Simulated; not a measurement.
## What other settings do to the phonons of AgBr (model cell, started as layered BN type)

Aim: a phonon run on AgBr (model cell, started as layered BN type) at the usual settings, then tests of other inputs against it.

Calculated with an electronic-structure code; DFT PBE, scalar-relativistic, plane waves, PAW; PAW set soft_1.

The structure was built from a prototype and need not be the compound's stable phase.

### Step 1. Set-up

The structure is hexagonal, space group P6_3/mmc (No. 194). The conventional cell has a = 4.713 Å, b = 4.713 Å, c = 6.201 Å, α = 90.00°, β = 90.00°, γ = 120.00°. Nearest to Ag lie 5 Br at 2.72 to 3.10 Å. Br has 5 Ag at 2.72 to 3.10 Å nearest. Farther neighbours and most contacts between anions are not listed.

### Step 2. Modes at Γ

The cell comes from relaxations at this level that are not shown. The zone centre comes first: it holds the modes that light can see, as far as symmetry allows. The response to a homogeneous field gives the Born charges and the dielectric tensor, and its change with displacement the Raman tensors.

File input.yaml:

```yaml
crystal:
  lattice:
    - [4.7134688954, 0.0, 0.0]
    - [-2.3567344477, 4.0819838033, 0.0]
    - [0.0, 0.0, 6.2006314807]
  atoms:
    - { symbol: Ag, position: [0.3333333333, 0.6666666667, 0.25] }
    - { symbol: Ag, position: [0.6666666667, 0.3333333333, 0.75] }
    - { symbol: Br, position: [0.6666666667, 0.3333333333, 0.25] }
    - { symbol: Br, position: [0.3333333333, 0.6666666667, 0.75] }
kpoints:
  mp_grid: { grid: [9, 9, 6] }
hamiltonian:
  xc: pbe
  pseudopotentials: { kind: paw, paw: { folder: soft_1 } }
scf:
  occupations: { method: fixed }
output:
  eigenvalues: true
phonons:
  method: dfpt
  dielectric: true
  rigid_motions: translations
  raman: true
```

Started as:

```bash
$ dft run input.yaml --threads 4 --pin off --max-ram 10240MiB --backend cpu --events-out ev --progress --plain --runs-dir out
```

Numbers of over 12 decimals in the logs are rounded to 6 here.

Output:

```text
Engine: dft, aarch64-unknown-linux-gnu
Pseudopotentials: kind: paw
Pseudopotential: Ag, paw, valence charge 19, recommended cutoff 420 eV (normal), soft_1/Ag.paw
Pseudopotential: Br, paw, valence charge 7, recommended cutoff 420 eV (normal), soft_1/Br.paw
Functional definition: PBE
  parameter kappa = 0.804
  parameter beta = 0.066725
  exchange = pbe_x(kappa = kappa, mu = beta*pi^2/3)
  correlation = pbe_c(beta = beta)
Crystal: 4 atoms, lattice volume = 119.302 Å³
Basis set: ecut = 420 eV, 2283 PW (Γ), exchange–correlation on 64×64×96 points (8 copies of the dense FFT grid, shifted against one another)
Bands: 32, of which v1, the nominal top of the filled ones, is band 26 counted from 1 (25 counted from 0)
Symmetry: 24 space group operations
k-points: 140 of 486 (irreducible under 2 space group operations, time reversal used)
Non-local potential: Ag, projectors of the file, l = 0: 3, l = 1: 2, l = 2: 2, l = 3: 1
Non-local potential: Br, projectors of the file, l = 0: 2, l = 1: 2, l = 2: 2
PAW form: soft (Blöchl's): semilocal exchange-correlation on the pseudo side does not see the compensation charge
PAW one-centre angular grid: Ag, 590 points (default); XC on 64 Gauss nodes
PAW one-centre angular grid: Br, 110 points (default); XC on 64 Gauss nodes
Initial density: superposition of atomic densities (chi_scale 0.1, normalization cell, long waves kept (reshape's long-wave potential 0.00 eV rms))
Initial wavefunctions: pseudopotential atomic-orbital guess
Functional: x = pbe(κ = 0.804, μ = 0.219515), c = pbe(β = 0.066725)
SCF iter   1: F=—  HF=-20749.734455 eV  |F-HF|=—  |Δ(HF+E_count)|=         —  Δρ=3.96e-2  dr2=2.46e0  ethr=3.10e-3  ⟨swp⟩=4.2  Hψ=14198  notcnv=0  defer=552
preconditioner: auto → Resta (q_TF=auto, 2.376 Å⁻¹)  ε∞=5.2  [insulator: Δε(μ)=1.240 eV  Ē_g=10.012 eV  n_scr=22 (ndim 8)  ℏωp=20.4 eV  f_vac=0.153  ε∞_Penn≈5.2]
SCF iter   2: F=—  HF=-20748.979833 eV  |F-HF|=—  |Δ(HF+E_count)|=   7.55e-1  Δρ=1.07e-2  dr2=1.44e-1  ethr=3.10e-3  ⟨swp⟩=3.0  Hψ=8329  notcnv=0  defer=560
SCF iter   3: F=—  HF=-20748.950366 eV  |F-HF|=—  |Δ(HF+E_count)|=   2.95e-2  Δρ=4.79e-3  dr2=2.65e-2  ethr=2.77e-4  ⟨swp⟩=3.5  Hψ=9072  notcnv=0  defer=556
SCF iter   4: F=—  HF=-20748.949363 eV  |F-HF|=—  |Δ(HF+E_count)|=   1.00e-3  Δρ=1.21e-3  dr2=2.86e-3  ethr=5.10e-5  ⟨swp⟩=3.1  Hψ=7484  notcnv=0  defer=560
SCF iter   5: F=—  HF=-20748.950595 eV  |F-HF|=—  |Δ(HF+E_count)|=   1.23e-3  Δρ=3.65e-4  dr2=3.67e-4  ethr=5.50e-6  ⟨swp⟩=2.1  Hψ=6758  notcnv=0  defer=560
SCF iter   6: F=—  HF=-20748.951178 eV  |F-HF|=—  |Δ(HF+E_count)|=   5.83e-4  Δρ=7.17e-5  dr2=9.08e-6  ethr=7.06e-7  ⟨swp⟩=2.0  Hψ=6747  notcnv=0  defer=560
SCF iter   7: F=—  HF=-20748.951226 eV  |F-HF|=—  |Δ(HF+E_count)|=   4.77e-5  Δρ=2.84e-5  dr2=1.22e-6  ethr=1.75e-8  ⟨swp⟩=2.0  Hψ=6854  notcnv=0  defer=523
SCF iter   8: F=—  HF=-20748.951229 eV  |F-HF|=—  |Δ(HF+E_count)|=   3.10e-6  Δρ=4.88e-6  dr2=2.74e-8  ethr=2.35e-9  ⟨swp⟩=2.0  Hψ=6832  notcnv=0  defer=423
SCF iter   9: F=—  HF=-20748.951229 eV  |F-HF|=—  |Δ(HF+E_count)|=   5.51e-8  Δρ=7.33e-7  dr2=7.81e-10  ethr=5.27e-11  ⟨swp⟩=2.0  Hψ=6606  notcnv=0  defer=444
SCF iter  10: F=-20748.951229 eV  HF=-20748.951229 eV  |F-HF|=1.31e-10  |Δ(HF+E_count)|=   3.10e-9  Δρ=2.12e-7  dr2=6.48e-11  ethr=1.00e-12  ⟨swp⟩=13.8  Hψ=32453  notcnv=0
SCF 1 converged in 10 iterations: F = -20748.951229 eV  dr2 = 6.48e-11
  greatest PAW one-centre occupation: 1.001 electrons in one spin orbital (limit 2), on the Ag atom at site 1 (counted from 0), in its partial waves of l = 0
NSCF: frozen V_eff on 4 k-points
DFPT response loops at Γ: preconditioner auto → none (the input reference at scf.mixing.eps_inf says where Resta's filter doesn't serve); β = 0.50; Broyden in place of MSR1
── the response to a field inside a basis, on 10×10×6 k-points: an SCF that follows is theirs, and a resumed run solves both again ──
Bands: 27, of which v1, the nominal top of the filled ones, is band 26 counted from 1 (25 counted from 0)
k-points: 90
Initial density: handed on by an earlier stage of this run
Initial wavefunctions: pseudopotential atomic-orbital guess (no wavefunctions were taken with the density)
Eigensolver: Dense (90 Hₖ)
SCF iter   1: F=—  HF=-20748.925672 eV  |F-HF|=—  |Δ(HF+E_count)|=         —  Δρ=2.55e-4  dr2=1.04e-5  ethr=1.00e-1
preconditioner: auto → Resta (q_TF=auto, 2.376 Å⁻¹)  ε∞=9.0  [insulator: Δε(μ)=1.219 eV  Ē_g=7.216 eV  n_scr=22 (ndim 8)  ℏωp=20.4 eV  f_vac=0.175  ε∞_Penn≈9.0]
SCF iter   2: F=—  HF=-20748.925689 eV  |F-HF|=—  |Δ(HF+E_count)|=   1.73e-5  Δρ=1.34e-4  dr2=3.82e-6  ethr=2.00e-8
SCF iter   3: F=—  HF=-20748.925697 eV  |F-HF|=—  |Δ(HF+E_count)|=   7.80e-6  Δρ=2.97e-5  dr2=2.66e-7  ethr=7.35e-9
SCF iter   4: F=—  HF=-20748.925697 eV  |F-HF|=—  |Δ(HF+E_count)|=   2.37e-7  Δρ=3.87e-6  dr2=1.66e-8  ethr=5.12e-10
SCF iter   5: F=—  HF=-20748.925697 eV  |F-HF|=—  |Δ(HF+E_count)|=   2.43e-8  Δρ=8.39e-7  dr2=2.21e-9  ethr=3.19e-11
SCF iter   6: F=—  HF=-20748.925697 eV  |F-HF|=—  |Δ(HF+E_count)|=   1.32e-9  Δρ=2.75e-7  dr2=2.08e-10  ethr=4.25e-12
SCF iter   7: F=-20748.925697 eV  HF=-20748.925697 eV  |F-HF|=7.28e-11  |Δ(HF+E_count)|=  4.66e-10  Δρ=1.01e-7  dr2=1.92e-11  ethr=1.00e-12
SCF 1 converged in 7 iterations: F = -20748.925697 eV  dr2 = 1.92e-11
  greatest PAW one-centre occupation: 1.001 electrons in one spin orbital (limit 2), on the Ag atom at site 0 (counted from 0), in its partial waves of l = 0
DFPT response loops at Γ: mixed as the last ones told, above
DFPT response loops at Γ: mixed as the last ones told, above
SCF converged after 10 iterations
Free energy (F): -20748.951229 eV
Harris-Foulkes:  -20748.951229 eV  (|F-HF|=1.31e-10)
Internal energy: -20748.951229 eV  (E = F + TS)
E sigma→0 (E₀):  -20748.951229 eV
Fermi energy:    4.987931 eV
--- Per-component energies (eV) ---
  E_band       = -868.590549
  E_kinetic    = 1199.426808
  E_local      = -7400.550010  (includes V_loc(G=0)·N_el)
  E_nonlocal   = 170.790647
  E_hartree    = 3397.420698
  E_xc         = -707.595775
  E_vxc        = -614.466930  (∫ρ·V_xc dr)
  E_paw        = -12543.652611  (= ΣΔE_a)
  E_vpaw       = -1018.633701  (= ΣTr[D̂ρ^β])
  E_aug_tail   = 0.000749  (compensation charges beyond the density's cutoff)
  E_ewald      = -4864.791734
  E_smearing   = -0.000000  (= −TS)
  E_closure    = -0.000000  (closes the sum)
  Σ components = -20748.951229   (vs F -20748.951229, Δ=0.00e0)
--- Band table (eV; the first three rows and the last of 140) ---
  k-point 0: bands = [... 22 lower, 4.6308, 4.6308, 4.9879, 4.9879, 6.1596, 7.3688, 11.7400, 11.7400, ... 2 higher]
  k-point 1: bands = [... 22 lower, 4.6620, 4.6620, 4.9729, 4.9729, 6.5386, 7.5276, 11.6876, 11.6876, ... 2 higher]
  k-point 2: bands = [... 22 lower, 4.7431, 4.7431, 4.9244, 4.9244, 7.3780, 7.9126, 11.6397, 11.6397, ... 2 higher]
  k-point 139: bands = [... 22 lower, 3.6818, 3.6818, 4.7933, 4.7933, 9.6549, 9.6549, 10.5192, 10.5192, ... 2 higher]
--- Phonons (Γ-DFPT): 4 representative perturbations + reference, on 140 of 486 k-points (Σ response iterations 12) ---
  k mesh reduced under 2 symmetry operations, with k and −k counted as one. Each operation leaves every solved perturbation unchanged. A smaller set is not considered because the run solves the response to a homogeneous field
  ASR residual: 1.045e-4 → 0.000e0 eV/Å²; symmetrization residual: 8.386e-6 eV/Å²
  ASR residual per site (eV/Å²): 1.04e-4 1.04e-4 3.35e-5 3.35e-5
  Γ frequencies (cm⁻¹): -26.85 0.00 0.00 0.00 28.20 29.86 29.86 91.87 112.62 112.62 121.94 121.94
  ε∞ (high-frequency dielectric tensor):
        4.771702     0.000000     0.000000
       -0.000000     4.771702     0.000000
        0.000000     0.000000     4.609624
  softest optical mode at Γ: -26.85 cm⁻¹; the repairs (sum rule, projections) moved no ω² at Γ by more than (0.78 cm⁻¹)²
  Born effective charges Z* (e; rows j = field, columns β = displacement):
    site 0:
         1.38499    0.00000    0.00000
         0.00000    1.38499    0.00000
         0.00000    0.00000    1.36492
    site 1:
         1.38499    0.00000    0.00000
         0.00000    1.38499    0.00000
         0.00000    0.00000    1.36492
    site 2:
        -1.38499   -0.00000    0.00000
         0.00000   -1.38499    0.00000
         0.00000    0.00000   -1.36492
    site 3:
        -1.38499   -0.00000    0.00000
        -0.00000   -1.38499    0.00000
         0.00000    0.00000   -1.36492
  Z* charge neutrality: 7.866e-3 e pre-enforcement
  solved inside a basis spanned on kpoints, on 10×10×6 k-points transformed towards the longest dipole: ε∞ is read to err by 1.4e-2, Z* by 2.5e-2 e (field_mesh: kpoints solves on kpoints); Z* is corrected for what the basis lacks
  Raman tensors (in the event stream and the table raman_tensors.tsv): an entry may err by 2.6e-2 Å², one of the second-order susceptibility by 3.0e-20 pm/V (basis, points and sum rule); their sum over the sites missed zero by 1.776e-15 Å² ahead of its enforcement
  optical modes at Γ without the LO–TO term, one row a degenerate level:
      ω (cm⁻¹)  modes    IR ((D/Å)²/amu)  static Raman (Å⁴/amu)  depolarisation
        -26.85      1             1.8727                 0.0000               —
         28.20      1             0.0000                 0.0000               —
         29.86      2             0.0000                 0.2239           0.750
         91.87      1             0.0000                 0.0000               —
        112.62      2             3.8564                 0.0000               —
        121.94      2             0.0000                48.7705           0.750
  optical modes at Γ + LO–TO along q̂ = [1.0000, 0.0000, 0.0000]:
      ω (cm⁻¹)  modes    IR ((D/Å)²/amu)  static Raman (Å⁴/amu)  depolarisation
        -26.85      1             1.8727                 0.0000               —
         28.20      1             0.0000                 0.0000               —
         29.86      2             0.0000                 0.2239           0.750
         91.87      1             0.0000                 0.0000               —
        112.62      1             1.9282                 0.0000               —
        121.94      2             0.0000                48.7705           0.750
        141.10      1             1.9282                 0.0000               —
  optical modes at Γ + LO–TO along q̂ = [0.0000, 1.0000, 0.0000]:
      ω (cm⁻¹)  modes    IR ((D/Å)²/amu)  static Raman (Å⁴/amu)  depolarisation
        -26.85      1             1.8727                 0.0000               —
         28.20      1             0.0000                 0.0000               —
         29.86      2             0.0000                 0.2239           0.750
         91.87      1             0.0000                 0.0000               —
        112.62      1             1.9282                 0.0000               —
        121.94      2             0.0000                48.7705           0.750
        141.10      1             1.9282                 0.0000               —
  optical modes at Γ + LO–TO along q̂ = [0.0000, 0.0000, 1.0000]:
      ω (cm⁻¹)  modes    IR ((D/Å)²/amu)  static Raman (Å⁴/amu)  depolarisation
         28.20      1             0.0000                 0.0000               —
         29.86      2             0.0000                 0.2239           0.750
         80.89      1             1.8727                 0.0000               —
         91.87      1             0.0000                 0.0000               —
        112.62      2             3.8564                 0.0000               —
        121.94      2             0.0000                48.7705           0.750
```

Elapsed: 7.7 min, on 4 threads of Arm Neoverse V2, shared host; peak memory 2.4 GiB.

Numbers from this step:

```yaml
gap_on_the_k_mesh: 1.172 eV
volume_per_atom: 29.83 Å³
sum_rule_residual_before_enforcement: 1.04e-4 eV/Å²
miss_of_the_charge_sum_rule: 0.007866 e
estimated_error_of_the_dielectric_tensor: 0.01429
estimated_error_of_the_born_charges: 0.02450 e
point_group: 6/mmm
highest_optical_mode_at_the_zone_centre_no_lo_to_term: 121.9 cm⁻¹
lowest_optical_zone_centre_mode: -26.85 cm⁻¹
mean_high_frequency_dielectric_constant: 4.718
largest_born_charge_third_of_the_trace: 1.378 e
top_of_the_zone_centre_spectrum_with_the_field: 141.1 cm⁻¹
```

Without the LO-TO term. Patterns of degenerate modes are one choice out of their space. Modes at Γ, with each element's share of the kinetic energy (negative means imaginary):

```csv
mode,frequency (cm⁻¹),symmetry,Ag %,Br %
1,-26.9,A2u,43,57
2,0.0,acoustic,57,43
3,0.0,acoustic,57,43
4,0.0,acoustic,57,43
5,28.2,B1g,96,4
6,29.9,E2g,65,35
7,29.9,E2g,65,35
8,91.9,B1g,4,96
9,112.6,E1u,43,57
10,112.6,E1u,43,57
11,121.9,E2g,35,65
12,121.9,E2g,35,65
```

Displacements in mode 1 (-26.9 cm⁻¹), the largest set to 1:
```
Ag1  0.00  0.00 -0.74
Ag2  0.00  0.00 -0.74
Br3  0.00  0.00  1.00
Br4  0.00  0.00  1.00
```

Displacements in mode 5 (28.2 cm⁻¹), the largest set to 1:
```
Ag1  0.00  0.00  1.00
Ag2  0.00  0.00 -1.00
Br3  0.00  0.00 -0.25
Br4  0.00  0.00  0.25
```

Before it was imposed, the acoustic sum rule was missed by 1.0e-4 eV/Å² and the charge sum rule by 0.0079 e. Small misses are needed for a sound result but don't prove that mesh and cutoff are converged. The lowest optical mode is imaginary, 26.9i cm⁻¹, so the energy falls along it.

### Step 3. Phonons on a q mesh

Stability and thermal properties need the whole zone. Linear response on a 3×3×2 q mesh gives force constants as far as a supercell of that size would, and the tensors from the zone-centre run are typed in so that the long-range dipole term is interpolated apart.

input.yaml, the sections that differ from step 2:

```yaml
phonons:
  method: dfpt
  qmesh: [3, 3, 2]
  temperatures: { t_max: 1000, t_step: 50 }
  qpath:
    path:
      - [[0.0, 0.0, 0.0], [0.5, 0.0, 0.0], [0.33333333, 0.33333333, 0.0], [0.0, 0.0, 0.0], [0.0, 0.0, 0.5], [0.5, 0.0, 0.5], [0.33333333, 0.33333333, 0.5], [0.0, 0.0, 0.5]]
      - [[0.5, 0.0, 0.5], [0.5, 0.0, 0.0]]
      - [[0.33333333, 0.33333333, 0.5], [0.33333333, 0.33333333, 0.0]]
    npoints: 10
  non_analytic_term:
    high_frequency_dielectric_tensor: [[4.7717, 0.0, 0.0], [0.0, 4.7717, 0.0], [0.0, 0.0, 4.6096]]
    born_effective_charges:
      - { species: Ag, tensor: [[1.385, 0.0, 0.0], [0.0, 1.385, 0.0], [0.0, 0.0, 1.3649]] }
      - { species: Ag, tensor: [[1.385, 0.0, 0.0], [0.0, 1.385, 0.0], [0.0, 0.0, 1.3649]] }
      - { species: Br, tensor: [[-1.385, 0.0, 0.0], [0.0, -1.385, 0.0], [0.0, 0.0, -1.3649]] }
      - { species: Br, tensor: [[-1.385, 0.0, 0.0], [0.0, -1.385, 0.0], [0.0, 0.0, -1.3649]] }
    source: "zone-centre run at this cell"
# crystal, kpoints, hamiltonian, scf, output: as in step 2
```

Output:

```text
Warning: phonons: the dynamical matrix that this run interpolates holds no multipole term above the dipole-dipole one, and a site of this crystal is no centre of inversion, so its interpolated transverse optical and acoustic branches and sound speeds can stay off near Gamma, and the density of states and the thermodynamics with them. What a run solves at a wave vector of phonons.qpoints, Gamma apart, where the deck admits one, is free of this, and under fd what a larger phonons.supercell samples
[...]
Crystal: 4 atoms, lattice volume = 119.302 Å³
Basis set: ecut = 420 eV, 2283 PW (Γ), exchange–correlation on 64×64×96 points (8 copies of the dense FFT grid, shifted against one another)
Bands: 32, of which v1, the nominal top of the filled ones, is band 26 counted from 1 (25 counted from 0)
Symmetry: 24 space group operations
k-points: 48 of 486
[...]
SCF iter   1: F=—  HF=-20749.734525 eV  |F-HF|=—  |Δ(HF+E_count)|=         —  Δρ=3.96e-2  dr2=2.46e0  ethr=3.10e-3  ⟨swp⟩=4.2  Hψ=4877  notcnv=0  defer=185
[...]
SCF iter  11: F=-20748.951229 eV  HF=-20748.951229 eV  |F-HF|=1.82e-11  |Δ(HF+E_count)|=  1.49e-10  Δρ=3.51e-8  dr2=1.53e-12  ethr=1.00e-12  ⟨swp⟩=12.3  Hψ=9912  notcnv=0
SCF 1 converged in 11 iterations: F = -20748.951229 eV  dr2 = 1.53e-12
[...]
NSCF: frozen V_eff on 48 k-points
[...]
DFPT response loops at q = (0, 0, 0) (fractional): preconditioner auto → none (the input reference at scf.mixing.eps_inf says where Resta's filter doesn't serve); β = 0.50; Broyden in place of MSR1
[...]
SCF converged after 11 iterations
Free energy (F): -20748.951229 eV
[...]
Internal energy: -20748.951229 eV  (E = F + TS)
E sigma→0 (E₀):  -20748.951229 eV
Fermi energy:    4.987928 eV
[...]
--- Band table (eV; the first three rows and the last of 48) ---
  k-point 0: bands = [... 22 lower, 4.6308, 4.6308, 4.9879, 4.9879, 6.1596, 7.3688, 11.7400, 11.7400, ... 2 higher]
  k-point 1: bands = [... 22 lower, 4.6620, 4.6620, 4.9729, 4.9729, 6.5386, 7.5276, 11.6876, 11.6876, ... 2 higher]
  k-point 2: bands = [... 22 lower, 4.7431, 4.7431, 4.9244, 4.9244, 7.3780, 7.9126, 11.6397, 11.6397, ... 2 higher]
  k-point 47: bands = [... 22 lower, 3.1781, 3.1781, 4.8853, 4.8853, 10.3494, 10.3494, 10.5019, 10.5019, ... 2 higher]
--- Phonons (Γ-DFPT): 4 representative perturbations + reference (Σ response iterations 12) ---
  ASR residual: 7.975e-5 → 0.000e0 eV/Å²; symmetrization residual: 2.085e-6 eV/Å²
  ASR residual per site (eV/Å²): 7.97e-5 7.97e-5 4.44e-5 4.44e-5
[...]
--- Phonons (arbitrary-q DFPT): 6 irreducible q on the 3×3×2 mesh ---
  q = [0.0000, 0.0000, 0.0000] (star 1, of the zone-centre solve; hermiticity 1.65e-6, symmetrization 2.00e-12): -26.85 -0.00 0.00 0.00 28.20 29.86 29.86 91.87 112.62 112.62 121.94 121.94
  q = [0.0000, 0.0000, -0.5000] (star 1, 4 solved perturbations in 296 linear systems a pass and spin channel, the states on 100 of 486 k-point pairs; hermiticity 9.26e-6, symmetrization 5.29e-10): 21.79 21.79 21.79 21.79 45.09 45.09 77.69 77.69 117.24 117.24 117.24 117.24
  q = [0.0000, 0.3333, 0.0000] (star 6, 6 solved perturbations on 180 of 486 k-point pairs; hermiticity 4.82e-6, symmetrization 1.81e-7): 7.65 15.66 25.97 34.19 35.02 69.06 74.65 80.05 119.76 127.52 131.27 134.23
[...]
sum rule: each row above includes the acoustic sum rule's correction from the zone centre's row sums; it moved no ω² by more than (0.45 cm⁻¹)²
  mesh force constants: q→R imaginary residual 0.00e0; ASR residual 7.975e-5 → 0.000e0 eV/Å²; symmetrization residual 6.217e-15 eV/Å²
  interpolated dispersion: 94 rows × 12 modes
  density of states and harmonic sums: on the 15×15×10 q-mesh, interpolated from the force constants of a 3×3×2 supercell (with the dipole–dipole term of supplied tensors)
  largest difference from the sums on the solved wave vectors: F 3.82e-2 eV, S 5.44e-5 and C_V 1.62e-5 eV/K
  zero-point energy: 0.054071 eV/cell   skipped modes (ω ≤ 0): 13, of them read as no rigid motion or as one in doubt: 10 (3.244e-2 modes/cell left out, lowest -26.85 cm⁻¹)   left out of the sums: 2.81e-3 of the cell's modes: C_V's classical limit lies that fraction below 3 k_B per atom; for a crystal, a wire or a layer, F and S can be off by more, and a phonons.interpolated_qmesh denser along its periods is the remedy for the sampling
```

Elapsed: 4.4 min, on 4 threads; peak memory 1.6 GiB; 17 min of CPU time.

This step gave:

* sum-rule residual before enforcement: 7.97e-5 eV/Å²
* lowest frequency on the path: -26.85 cm⁻¹
* highest frequency on the path or at a solved wavevector: 142.4 cm⁻¹
* lowest mode on the q mesh (acoustic modes at Γ apart): -26.85 cm⁻¹

Frequencies (cm⁻¹) solved at each irreducible wavevector; negative means imaginary. Frequencies by wavevector, by row:

```
q in reciprocal lattice units  star  mode 1  mode 2  mode 3  mode 4  mode 10  mode 11  mode 12
                        0 0 0     1   -26.9       0       0       0    112.6    121.9    121.9
                     0 0 -0.5     1    21.8    21.8    21.8    21.8    117.2    117.2    117.2
                   0 0.3333 0     6     7.7    15.7      26    34.2    127.5    131.3    134.2
                0 0.3333 -0.5     6    27.3    27.3      35      35    125.7    130.4    130.4
              0.3333 0.3333 0     2    20.6    20.6    25.8    40.6    120.1    129.2    142.4
           0.3333 0.3333 -0.5     2    32.8    32.8    34.7    34.7    123.1    136.1    136.1
```

Symmetry leaves 6 wavevectors to solve. The lowest mode among them, the acoustic zeros apart, lies at Γ and is imaginary, 26.9i cm⁻¹, so the energy falls along it.

(Part 1 of 3 ends here.)

[Logs are printed without paths, hosts, clocks, repeated set-up lines and the standing remarks that a program may print on its own settings, such as how far it seeks lower states.]

[Hosts, paths, dates, database ids (printed as entryN), source tags and the programs' standing remarks are cut or masked in the printed files.]
